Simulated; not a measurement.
# LaBi (model cell, started as NiAs type): phonon inputs changed, part 2 of 2

Aim: a phonon run on LaBi (model cell, started as NiAs type) at the usual settings, then tests of other inputs against it.

DFT PBEsol, scalar-relativistic, plane waves, PAW.

So far. Step 2 (Response at finite wavevector): Symmetry leaves 2 wavevectors to solve. The lowest mode among them, the acoustic zeros apart, lies at q = (0, -0.5, 0) and is real, 34.9 cm⁻¹. Step 3 (Test: response accuracy high): With response accuracy high the modes on the same q mesh, paired by rank, move by less than 0.1 cm⁻¹.

The structure was built from a prototype and need not be the compound's stable phase.

### Step 4. Test: SCF threshold 1e-07 eV

The change under test: SCF threshold 1e-07 eV. Left out, the threshold of a response run is 1e-10 eV or tighter, since second derivatives need a tighter ground state than energies do; the typed value is looser.

input.yaml reads:

```yaml
crystal:
  lattice:
    - [4.574673627, 2.8909e-06, 0.0]
    - [-2.2873393171, 3.9617821295, 0.0]
    - [0.0, 0.0, 8.0581060837]
  atoms:
    - { symbol: La, position: [0.0, 0.0, 0.0] }
    - { symbol: La, position: [0.0, 0.0, 0.5] }
    - { symbol: Bi, position: [0.3333333333, 0.6666666667, 0.25] }
    - { symbol: Bi, position: [0.6666666667, 0.3333333333, 0.75] }
kpoints:
  mp_grid: { grid: [10, 10, 6] }
hamiltonian:
  xc: pbesol
scf:
  occupations: { method: methfessel_paxton, width: 0.15 }
  convergence: { dr2_threshold: 1.0e-07 }
output:
  eigenvalues: true
phonons:
  method: dfpt
  qmesh: [2, 2, 1]
  temperatures: { t_max: 1000, t_step: 50 }
  qpath:
    path:
      - [[0.0, 0.0, 0.0], [0.5, 0.0, 0.0], [0.33333333, 0.33333333, 0.0], [0.0, 0.0, 0.0], [0.0, 0.0, 0.5], [0.5, 0.0, 0.5], [0.33333333, 0.33333333, 0.5], [0.0, 0.0, 0.5]]
      - [[0.5, 0.0, 0.5], [0.5, 0.0, 0.0]]
      - [[0.33333333, 0.33333333, 0.5], [0.33333333, 0.33333333, 0.0]]
    npoints: 10
```

The run is started by

```
$ dft run input.yaml --threads 4 --pin off --max-ram 7168MiB --backend cpu --events-out ev --progress --plain --runs-dir out
```

Numbers of over 12 decimals in the logs are rounded to 6 here.

The program printed:

```text
[...]
Crystal: 4 atoms, lattice volume = 146.044 Å³
Basis set: ecut = 420 eV, 2889 PW (Γ), exchange–correlation on 64×64×108 points (8 copies of the dense FFT grid, shifted against one another)
Bands: 32, of which v1, the nominal top of the filled ones, is band 26 counted from 1 (25 counted from 0)
Symmetry: 24 space group operations
k-points: 56 of 600
[...]
SCF iter   1: F=—  HF=-36810.204791 eV  |F-HF|=—  |Δ(HF+E_count)|=         —  Δρ=2.05e-3  dr2=7.47e-3  ethr=1.77e-3  ⟨swp⟩=5.3  Hψ=7722  notcnv=0
[...]
SCF iter   7: F=-36810.204063 eV  HF=-36810.204063 eV  |F-HF|=1.99e-9  |Δ(HF+E_count)|=   8.54e-9  S|Δr|=    0.00e0  Δρ=2.65e-6  dr2=2.34e-8  ethr=1.92e-10  ⟨swp⟩=18.7  Hψ=15683  notcnv=0
SCF 1 converged in 7 iterations: F = -36810.204063 eV  dr2 = 2.34e-8
[...]
SCF converged after 7 iterations
[...]
Free energy (F): -36810.204063 eV
[...]
Internal energy: -36810.203801 eV  (E = F + TS)
E sigma→0 (E₀):  -36810.203998 eV
Entropy (-TS):   -0.000262 eV (-0.066 meV/atom)
Fermi energy:    9.767707 eV
[...]
--- Band table (eV; the first three rows and the last of 56) ---
  k-point 0: bands = [... 22 lower, 8.4042, 9.5969, 9.7990, 10.1001, 10.1001, 11.1966, 11.1966, 11.2817, ... 2 higher]
  k-point 1: bands = [... 22 lower, 8.4766, 9.1490, 9.8799, 9.8799, 10.0451, 11.2356, 11.2356, 11.3172, ... 2 higher]
  k-point 2: bands = [... 22 lower, 8.6888, 8.6888, 9.4485, 9.4485, 10.4251, 11.2147, 11.3299, 11.3299, ... 2 higher]
  k-point 55: bands = [... 22 lower, 8.0990, 8.0990, 8.4772, 8.4772, 10.9958, 10.9958, 11.3402, 11.3402, ... 2 higher]
[...]
ASR residual: 1.504e-3 → 0.000e0 eV/Å²; symmetrization residual: 3.920e-7 eV/Å²
  ASR residual per site (eV/Å²): 3.79e-4 3.79e-4 1.50e-3 1.50e-3
[...]
--- Phonons (arbitrary-q DFPT): 2 irreducible q on the 2×2×1 mesh ---
[...]
interpolated dispersion: 93 rows × 12 modes
[...]
```

Run time: 8.6 min. Hardware: 4 threads of Arm Neoverse V2, shared host; peak memory 3.7 GiB.

Numbers from this step:

* sum-rule residual before enforcement: 0.001504 eV/Å²

Frequencies (cm⁻¹) solved at each irreducible wavevector; negative means imaginary. Frequencies by wavevector, by row:

```
q in reciprocal lattice units  star  mode 1  mode 2  mode 3  mode 4  mode 10  mode 11  mode 12
                        0 0 0     1       0       0       0      65     91.2    111.3    137.8
                     0 -0.5 0     3    34.9    48.3    51.4    70.5    114.5    122.1      127
```

Patterns of degenerate modes are one choice out of their space. The modes at Γ (shares of kinetic energy by element, %):

```
mode  frequency (cm⁻¹)  symmetry  La %  Bi %
   1               0.0  acoustic    40    60
   2               0.0  acoustic    40    60
   3               0.0  acoustic    40    60
   4              65.0       E2g     0   100
   5              65.0       E2g     0   100
   6              65.3       E2u   100     0
   7              65.3       E2u   100     0
   8              74.2       E1u    60    40
   9              74.2       E1u    60    40
  10              91.2       B1g     0   100
  11             111.3       A2u    60    40
  12             137.8       B2u   100     0
```

With SCF threshold 1e-07 eV the modes on the same q mesh, paired by rank, move by less than 0.1 cm⁻¹.

### Step 5. Test: a smaller cell

The change under test: a smaller cell. A smaller cell should stiffen most modes. Against the base run the input also has a cap on SCF iterations.

Edit input.yaml of step 4 so:

```diff
@@ -2,5 +2,5 @@
   lattice:
-    - [4.574673627, 2.8909e-06, 0.0]
-    - [-2.2873393171, 3.9617821295, 0.0]
-    - [0.0, 0.0, 8.0581060837]
+    - [4.3459399456, 2.7464e-06, 0.0]
+    - [-2.1729723512, 3.763693023, 0.0]
+    - [0.0, 0.0, 7.6552007795]
   atoms:
@@ -16,3 +16,3 @@
   occupations: { method: methfessel_paxton, width: 0.15 }
-  convergence: { dr2_threshold: 1.0e-07 }
+  max_iter: 60
 output:
```

The program printed:

```text
[...]
Crystal: 4 atoms, lattice volume = 125.215 Å³
Basis set: ecut = 420 eV, 2443 PW (Γ), exchange–correlation on 60×60×108 points (8 copies of the dense FFT grid, shifted against one another)
Bands: 32, of which v1, the nominal top of the filled ones, is band 26 counted from 1 (25 counted from 0)
Symmetry: 24 space group operations
k-points: 56 of 600
[...]
SCF iter   1: F=—  HF=-36809.596102 eV  |F-HF|=—  |Δ(HF+E_count)|=         —  Δρ=2.60e-3  dr2=1.08e-2  ethr=1.77e-3  ⟨swp⟩=5.2  Hψ=7762  notcnv=0
[...]
SCF iter  10: F=-36809.593660 eV  HF=-36809.593660 eV  |F-HF|=0.00e0  |Δ(HF+E_count)|=  1.46e-11  S|Δr|=    0.00e0  Δρ=2.84e-8  dr2=1.77e-12  ethr=1.00e-12  ⟨swp⟩=14.3  Hψ=10687  notcnv=0
SCF 1 converged in 10 iterations: F = -36809.593660 eV  dr2 = 1.77e-12
[...]
SCF converged after 10 iterations
[...]
Free energy (F): -36809.593660 eV
[...]
Internal energy: -36809.593140 eV  (E = F + TS)
E sigma→0 (E₀):  -36809.593530 eV
Entropy (-TS):   -0.000520 eV (-0.130 meV/atom)
Fermi energy:    11.792616 eV
Step filling:    the computed levels leave a gap of 0.0044 eV = 0.0 smearing widths at the electron count; against every level under it full and every level over it empty, smearing changes F+E_penalty+E_count by -0.825 meV and its σ→0 estimate by -0.695 meV
[...]
--- Band table (eV; the first three rows and the last of 56) ---
  k-point 0: bands = [... 22 lower, 10.2543, 11.4623, 12.0304, 12.3179, 12.3179, 13.3579, 13.3579, 13.5077, ... 2 higher]
  k-point 1: bands = [... 22 lower, 10.3410, 11.1726, 12.0321, 12.0321, 12.1525, 13.4139, 13.4139, 13.6767, ... 2 higher]
  k-point 2: bands = [... 22 lower, 10.5950, 10.5950, 11.5040, 11.5040, 12.5560, 13.5647, 13.5647, 13.5923, ... 2 higher]
  k-point 55: bands = [... 22 lower, 10.1007, 10.1007, 10.6249, 10.6249, 13.1491, 13.1491, 13.7453, 13.7453, ... 2 higher]
[...]
ASR residual: 2.990e-5 → 0.000e0 eV/Å²; symmetrization residual: 1.198e-5 eV/Å²
  ASR residual per site (eV/Å²): 2.99e-5 2.99e-5 1.44e-5 1.44e-5
[...]
--- Phonons (arbitrary-q DFPT): 2 irreducible q on the 2×2×1 mesh ---
[...]
interpolated dispersion: 93 rows × 12 modes
[...]
```

The job ended after 5.8 min (4 threads; peak memory 3.3 GiB).

The run finished. A setting was moved off its sound value on purpose, so it serves as a test and not as the result.

The fault put into the input: a cell 5 % too short on each side.

### Step 6. What came out

| Property | Result |
| --- | --- |
| highest optical mode at the zone centre (no LO-TO term), base | 138 cm⁻¹ |
| lowest optical zone-centre mode, base | 65.0 cm⁻¹ |
| highest optical mode at the zone centre (no LO-TO term), response accuracy high | 138 cm⁻¹ |
| lowest optical zone-centre mode, response accuracy high | 65.0 cm⁻¹ |
| highest optical mode at the zone centre (no LO-TO term), SCF threshold 1e-07 eV | 138 cm⁻¹ |
| lowest optical zone-centre mode, SCF threshold 1e-07 eV | 65.0 cm⁻¹ |

What this shows: Of the tests that ran, the largest move (40.0 cm⁻¹) comes with a smaller cell. With response accuracy high the modes on the same q mesh, paired by rank, move by less than 0.1 cm⁻¹. With SCF threshold 1e-07 eV the modes on the same q mesh, paired by rank, move by less than 0.1 cm⁻¹. With a smaller cell the modes on the same q mesh, paired by rank, move by up to 40.0 cm⁻¹, and the result is not to be trusted. The q mesh is too sparse to interpolate, so only the solved wavevectors are given. With no gap, or one that is small against the smearing, the frequencies hang on the k mesh and the smearing, most of all near Kohn anomalies. Spin-orbit coupling is left out, which can matter for the heavy elements here. A phonon run warned that its eigensolver left some bands unconverged in a pass. The starting cell was built on a prototype and not taken from a measurement, so the phase need not exist. These are harmonic frequencies at zero temperature: anharmonic shifts, linewidths and thermal expansion are left out.

[Logs are printed without paths, hosts, clocks, repeated set-up lines and the standing remarks that a program may print on its own settings, such as how far it seeks lower states.]

[Hosts, paths, dates, database ids (printed as entryN), source tags and the programs' standing remarks are cut or masked in the printed files.]
